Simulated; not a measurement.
# SnS2 (2H monolayer): band gap by G0W0 on PBE, part 2 of 2

How far does one-shot GW move the PBE gap of SnS2 (2H monolayer)?

PBE, then G0W0 on it, plane waves, PAW. Known limits of the many-body steps: not at the basis limit; coarse mesh for a sheet; no spin-orbit coupling.

So far. Step 3 (Bands along the symmetry lines): The gap is indirect, with the least direct gap 0.29 eV higher.

## (4) The quasiparticle correction

G0W0 replaces the xc potential by the self-energy, built once from these orbitals. Only a window of levels is corrected, while the sums run over the empty bands that the input names. This step takes PAW set soft_1 files.

This step: G0W0 on PBE, plane waves, PAW; PAW set soft_1.

Contents of input.yaml:

```yaml
crystal:
  lattice:
    - [3.614401902, 0.0, 0.0]
    - [-1.807200951, 3.1301638666, 0.0]
    - [0.0, 0.0, 29.7]
  atoms:
    - { symbol: Sn, position: [0.3333333333, 0.6666666667, 0.5] }
    - { symbol: S, position: [0.6666666667, 0.3333333333, 0.5544052191] }
    - { symbol: S, position: [0.6666666667, 0.3333333333, 0.4455947809] }
  periodic: [true, true, false]
kpoints:
  mp_grid: { grid: [6, 6, 1] }
hamiltonian:
  xc: pbe
  pseudopotentials: { kind: paw, paw: { folder: soft_1 } }
scf:
  occupations: { method: fixed }
  convergence: { dr2_threshold: 1.0e-10 }
gw:
  n_empty_bands: 651
  ecut_chi: 90.0
  qp_bands: [v2, c2]
  qp_kpoints: band_edges
  screening: { model: contour_deformation }
```

Launch:

```
$ dft run input.yaml --threads 4 --pin off --max-ram 17510MiB --backend cpu --events-out ev --progress --plain --runs-dir out
```

Numbers of over 12 decimals in the logs are rounded to 6 here.

Output:

```text
[...]
Crystal: 3 atoms, lattice volume = 336.016 Å³
Basis set: ecut = 420 eV, 6435 PW (Γ)
Bands: 17, of which v1, the nominal top of the filled ones, is band 13 counted from 1 (12 counted from 0)
Symmetry: 12 space group operations
[...]
k-points: 7 of 36 (time reversal used)
[...]
SCF iter   1: F=—  HF=-7829.340370 eV  |F-HF|=—  |Δ(HF+E_count)|=         —  Δρ=1.87e-2  dr2=2.26e0  ethr=3.10e-3  ⟨swp⟩=8.6  Hψ=761  notcnv=0  defer=14
[...]
SCF iter  11: F=-7828.689361 eV  HF=-7828.689361 eV  |F-HF|=3.91e-11  |Δ(HF+E_count)|=  3.35e-10  Δρ=5.96e-8  dr2=8.90e-12  ethr=1.00e-12  ⟨swp⟩=14.4  Hψ=926  notcnv=0
SCF 1 converged in 11 iterations: F = -7828.689361 eV  dr2 = 8.90e-12
[...]
G₀W₀ screening: q 1/7
[... further progress lines ...]
SCF converged after 11 iterations
Free energy (F): -7828.689361 eV
[...]
Internal energy: -7828.689361 eV  (E = F + TS)
E sigma→0 (E₀):  -7828.689361 eV
Fermi energy:    -6.419656 eV
[...]
--- Band table (eV; the first three rows and the last of 7) ---
  k-point 0: bands = [... 9 lower, -7.1875, -7.1875, -6.4197, -6.4197, -5.3251, -1.8453, -1.3829, -1.3829]
  k-point 1: bands = [... 9 lower, -7.9865, -7.6375, -7.3003, -6.5917, -4.5086, -2.3374, -0.9192, -0.8851]
  k-point 2: bands = [... 9 lower, -9.5597, -8.3465, -6.9973, -6.8995, -5.0881, -3.1911, -1.1195, -0.6484]
  k-point 6: bands = [... 9 lower, -9.9404, -9.5536, -8.5719, -6.5712, -4.8016, -3.4635, 0.2686, 0.5328]
--- G₀W₀: contour deformation, 7 samples at zero and on the imaginary axis and 3 off it, 36 q-points, 651 empty bands' worth ---
  eigenvalues of the whole cell's RPA ε∞ on this k-mesh (on a slab, of 1 + 4πα/V) = 1.1662, 2.8397, 2.8397; static W/v taken at q = 0 is 0.548554
  gw.qp_kpoints: band_edges: 7 of 7 stored k-points solved, in 1 pass; an edge of the gap read off the rows below is read off those points alone
    ik  band        ε_KS         Σx   Σc(E_QP)       V_xc       Z   E_QP_lin       E_QP  E_QP is
     0    12     -6.4197   -17.9932     1.6281   -15.7826  0.7086    -7.0133    -7.0022  root
     0    13     -6.4197   -17.9932     1.6281   -15.7826  0.7086    -7.0133    -7.0022  root
     0    14     -5.3251   -11.1475    -2.8495   -14.5541  0.7446    -4.7607    -4.7681  root
     0    15     -1.8453    -7.8015    -3.8891   -12.2119  0.7720    -1.3139    -1.3240  root
     1    12     -7.3003   -17.1347     2.1569   -14.2811  0.6988    -8.0188    -7.9969  root
     1    13     -6.5917   -17.9451     1.6862   -15.6660  0.7074    -7.1962    -7.1846  root
     1    14     -4.5086   -11.7652    -3.0989   -15.5069  0.7322    -3.8530    -3.8659  root
     1    15     -2.3374    -7.8843    -4.0716   -12.5010  0.7476    -1.7865    -1.7923  root
     2    12     -6.9973   -17.5701     2.2329   -14.6163  0.7005    -7.7406    -7.7183  root
     2    13     -6.8995   -17.8923     1.7955   -15.4893  0.7045    -7.5206    -7.5070  root
     2    14     -5.0881   -11.0597    -3.0693   -14.7564  0.7382    -4.4498    -4.4608  root
     2    15     -3.1911    -7.9373    -3.7668   -12.2079  0.7453    -2.6804    -2.6874  root
     3    12     -7.0388   -17.8764     1.8436   -15.4208  0.7028    -7.6654    -7.6507  root
     3    13     -6.7053   -17.9388     2.1418   -15.0917  0.7033    -7.4301    -7.4106  root
     3    14     -5.6403   -10.8557    -2.8642   -14.3207  0.7382    -5.0302    -5.0395  root
     3    15     -3.6092    -7.7256    -3.6276   -11.8214  0.7543    -3.1356    -3.1411  root
     4    12     -7.2390   -17.3802     2.0736   -14.6346  0.6996    -7.9307    -7.9110  root
     4    13     -7.0161   -17.6314     2.0521   -14.9038  0.7019    -7.7104    -7.6917  root
     4    14     -4.3780   -11.9706    -3.2253   -15.8945  0.7226    -3.6629    -3.6795  root
     4    15     -2.4324    -8.5660    -4.0164   -13.1470  0.7430    -1.8529    -1.8678  root
     5    12     -7.7569   -17.3052     2.0834   -14.5870  0.6906    -8.4122    -8.3916  root
     5    13     -6.7090   -17.8975     2.1407   -15.0498  0.7034    -7.4356    -7.4160  root
     5    14     -4.9606   -11.1285    -3.0755   -14.8608  0.7308    -4.2911    -4.3039  root
     5    15     -3.0745    -8.5915    -3.7937   -12.9392  0.7332    -2.5112    -2.5205  root
     6    12     -8.5719   -16.9960     2.4582   -13.9004  0.6588    -9.2125    -9.2093  root
     6    13     -6.5712   -18.0599     2.1008   -15.2609  0.7044    -7.2890    -7.2694  root
     6    14     -4.8016   -11.1858    -3.1993   -15.0678  0.7284    -4.1041    -4.1188  root
     6    15     -3.4635    -8.0401    -3.6891   -12.2740  0.7359    -2.9079    -2.9188  root
```

The job ended after 10 min (4 threads of Arm Neoverse V1, shared host; peak memory 7.5 GiB).

This step gave:

```yaml
bands_summed: 664
plane_waves_in_the_screening_matrix: 639
q_points_in_the_mesh: 36
g0w0_gap_on_the_mesh: 1.963 eV
k_of_the_valence_top: 0, 0, 0
k_of_the_conduction_bottom: 0, -0.5, 0
starting_gap_on_the_mesh: 0.7794 eV
z_at_the_valence_top: 0.7086
z_at_the_conduction_bottom: 0.7382
least_direct_g0w0_gap_on_the_computed_points: 2.234 eV
```

The gap on the mesh goes from 0.78 eV to 1.96 eV, a correction of +1.18 eV. Between the two edge states, bare exchange in place of the xc potential would open the gap by 5.68 eV, and correlation takes back 4.49 eV.

Limits: finite bands, cutoff and mesh; coarse mesh for a sheet; no spin-orbit coupling. v1 is the top filled band, c1 the lowest empty one. Levels before and after the correction, in eV, zero at the valence-band top of each column:

```tsv
	conduction bottom	valence top
Kohn-Sham	0.78	0.00
G0W0	1.96	0.00
```

```tsv
	level	occupation	energy (eV)
Kohn-Sham	Γ v2-v1	2	0.000
Kohn-Sham	Γ c1	0	1.095
Kohn-Sham	Γ c2	0	4.574
Kohn-Sham	(0 -0.5 0) v2	2	-0.619
Kohn-Sham	(0 -0.5 0) v1	2	-0.286
Kohn-Sham	(0 -0.5 0) c1	0	0.779
Kohn-Sham	(0 -0.5 0) c2	0	2.810
G0W0	Γ v2-v1	2	0.000
G0W0	Γ c1	0	2.234
G0W0	Γ c2	0	5.678
G0W0	(0 -0.5 0) v2	2	-0.649
G0W0	(0 -0.5 0) v1	2	-0.408
G0W0	(0 -0.5 0) c1	0	1.963
G0W0	(0 -0.5 0) c2	0	3.861
```

How the two edges are built up, in eV (the quasiparticle level is the starting level plus Σx plus Σc less Vxc):

```tsv
run	edge	start	Σx	Σc	Vxc	Z	QP
G0W0	valence top	-6.42	-17.99	1.63	-15.78	0.71	-7.00
G0W0	conduction bottom	-5.64	-10.86	-2.86	-14.32	0.74	-5.04
```

## (5) What spin-orbit coupling does to the gap

Spin-orbit coupling can split or shift the edges; a non-collinear run measures by how much.

This step: DFT, PBE with spin-orbit coupling, plane waves, PAW; PAW set soft_1.

Contents of input.yaml:

```yaml
crystal:
  lattice:
    - [3.614401902, 0.0, 0.0]
    - [-1.807200951, 3.1301638666, 0.0]
    - [0.0, 0.0, 29.7]
  atoms:
    - { symbol: Sn, position: [0.3333333333, 0.6666666667, 0.5] }
    - { symbol: S, position: [0.6666666667, 0.3333333333, 0.5544052191] }
    - { symbol: S, position: [0.6666666667, 0.3333333333, 0.4455947809] }
  periodic: [true, true, false]
kpoints:
  mp_grid: { grid: [9, 9, 1] }
  band_path:
    path:
      - [0, 0, 0]
      - [0.5, 0, 0]
      - [0.3333333333333, 0.3333333333333, 0]
      - [0, 0, 0]
    npoints: 10
hamiltonian:
  xc: pbe
  pseudopotentials: { kind: paw_fr, paw: { folder: soft_1 } }
scf:
  occupations: { method: fermi_dirac, width: 0.02 }
  n_extra_bands: 10
magnetization:
  noncollinear: true
  spin_orbit: true
output:
  eigenvalues: true
  forces: true
  stress: true
  write_density: true
  write_potential: true
  elf: true
  volumetric_format: npy
```

Output:

```text
[...]
non-collinear run that drives no moment, with spin-orbit: no starting moment large enough to seed its density (crystal.atoms[].spin), no starting occupations that ask for one, no magnetisation constraint and no magnetic field, so the semilocal B_xc is pinned to zero
Crystal: 3 atoms, lattice volume = 336.016 Å³
Basis set: ecut = 420 eV, 6435 PW (Γ), exchange–correlation on 50×50×400 points (8 copies of the dense FFT grid, shifted against one another)
Bands: 36, of which v1, the nominal top of the filled ones, is band 26 counted from 1 (25 counted from 0)
Symmetry: 12 space group operations + 12 with time reversal
[...]
k-points: 12 of 81 (time reversal used)
Projection manifold: j_resolved (fully-relativistic pseudo-atomic orbitals)
[...]
SCF iter   1: F=—  HF=-7831.487037 eV  |F-HF|=—  |Δ(HF+E_count)|=         —  Δρ=1.87e-2  dr2=2.24e0  dr2_m=0.00e0 (ungated)  ethr=3.10e-3  |M|=0.00e0 ∫|m|=0.00e0 μB  |m|>n=0.0e0 m-floor=0.0e0 τ_xc=0.0e0  β_m=0.30  ⟨swp⟩=17.7  Hψ=3905  notcnv=0  defer=2
[...]
SCF iter   8: F=-7830.848093 eV  HF=-7830.848093 eV  |F-HF|=9.72e-9  |Δ(HF+E_count)|=   4.84e-8  Δρ=2.17e-6  dr2=1.92e-8  dr2_m=0.00e0 (ungated)  ethr=3.85e-10  |M|=0.00e0 ∫|m|=0.00e0 μB  |m|>n=0.0e0 m-floor=0.0e0 τ_xc=0.0e0  ⟨swp⟩=32.3  Hψ=5697  notcnv=0
SCF 1 converged in 8 iterations: F = -7830.848093 eV  dr2 = 1.92e-8
[...]
WARN: The output density's exchange-correlation potential varies sharply where the density is thin. Do not read a vacuum level from v_tot or v_xc, or from such a field of the output density. On a cell that repeats whose density bears no net charge and no dipole along the vacuum's axis use v_es (v_loc + v_h of the components); under efield.dipole_correction with no amplitude use v_es + v_field, which holds any externa [...]
SCF converged after 8 iterations
Magnetization: |M| = 0.0000 μB,  M = (+0.0000, +0.0000, +0.0000) μB
Absolute magnetization: 0.0000 μB (∫|m|)
  site 0: m = (+0.0000, +0.0000, +0.0000) μB, |m| = 0.0000 μB  (R = 1.09 Å)
  site 1: m = (+0.0000, +0.0000, +0.0000) μB, |m| = 0.0000 μB  (R = 1.09 Å)
  site 2: m = (+0.0000, +0.0000, +0.0000) μB, |m| = 0.0000 μB  (R = 1.09 Å)
Free energy (F): -7830.848093 eV
[...]
Internal energy: -7830.848093 eV  (E = F + TS)
E sigma→0 (E₀):  -7830.848093 eV
Fermi energy:    -5.995661 eV
[...]
--- Forces (eV/Å), atoms counted from 1 ---
  atom   1  Sn     0.00000000    -0.00000000     0.00000000
  atom   2  S      0.00000000     0.00000000    -0.00371120
  atom   3  S      0.00000000     0.00000000     0.00371120
  max |Σ_I F_I| component: 6.01e-17 eV/Å
--- 2D stress c σ (N/m, compression-positive) ---
       -0.010215       0.000000       0.000000
        0.000000      -0.010215       0.000000
        0.000000       0.000000       0.000000
  P = ½ c Tr σ = -0.0102 N/m
--- Band table (eV; the first three rows and the last of 12) ---
  k-point 0: bands = [... 22 lower, -6.4597, -6.4597, -6.3896, -6.3896, -5.3211, -5.3211, -1.9986 (-1.9986°), -1.9986 (-1.9986°), ... 6 higher]
  k-point 1: bands = [... 22 lower, -6.9868, -6.9868, -6.5046, -6.5046, -4.7311, -4.7311, -2.0352, -2.0352, ... 6 higher]
  k-point 2: bands = [... 22 lower, -7.2945, -7.2945, -6.7008, -6.7008, -4.5448, -4.5448, -2.6800, -2.6800, ... 6 higher]
  k-point 11: bands = [... 22 lower, -8.5912, -8.5577, -6.5774, -6.5720, -4.8218, -4.7792, -3.5354, -3.4047, ... 6 higher]
  ° read free of the cell's end (the report's vacuum.weakly_bound_levels)
```

The job ended after 32 s (4 threads; peak memory 1.2 GiB).

Numbers from this step:

```
filled bands                    : 26
gap                             : 0.7519 eV
valence top at                  : Γ
conduction bottom at            : M
least direct gap                : 1.068 eV
cell height                     : 29.70 Å
thickness between outer atoms   : 3.232 Å
ionisation potential (top face) : 6.390 eV
electron affinity (top face)    : 5.638 eV
```

The gap stands −0.03 eV against PBE.

With spin-orbit coupling the PBE gap goes from 0.779 eV to 0.752 eV, a change of −0.028 eV, read at the same corners and edge points and on the mesh. Added to the G0W0 gap, 1.963 eV, it gives 1.935 eV.

## (6) Outcome

| Item | Value |
| --- | --- |
| PBE gap | 0.78 eV, indirect |
| G0W0 gap on the mesh | 1.96 eV, from k = Γ to k = (0.000, -0.500, 0.000) |
| with the spin-orbit change | 1.94 eV |
| GW settings | 6×6×1 mesh, 651 empty bands, screening to 90 eV, PAW set soft_1 files |
| known limits | not at the basis limit; coarse mesh for a sheet |

In words: The correction moves the gap on the mesh from 0.78 eV to 1.96 eV (+1.18 eV): the valence edge shifts by −0.58 eV and the conduction edge by +0.60 eV on the run's own scale; in a sheet such absolute shifts are far from their band limit. Z is 0.71 and 0.74 at the edges, as usual for well-defined quasiparticles. The GW step took 10 min, about 162 times the 3.8 s of the PBE step. Bands and cutoff are finite, so the gap is not at the basis limit. The miss can reach some tenths of an eV and take either sign; the mesh is an error of its own. The mesh in the plane is coarse for a sheet; gap and any exciton binding can still move on denser ones.

[Paths, hosts, dates, memory and timing lines, banners, echoed tables and standing remarks are left out of the program output.]

[Logs are printed without paths, hosts, clocks, repeated set-up lines and the standing remarks that a program may print on its own settings, such as how far it seeks lower states.]

[Runs of the session that timed out or met a known fault of the program may be left out.]

[Cells called generated may have been cut or substituted from an entry of the Crystallography Open Database or the Materials Project.]

[Hosts, paths, dates, database ids (printed as entryN), source tags and the programs' standing remarks are cut or masked in the printed files.]
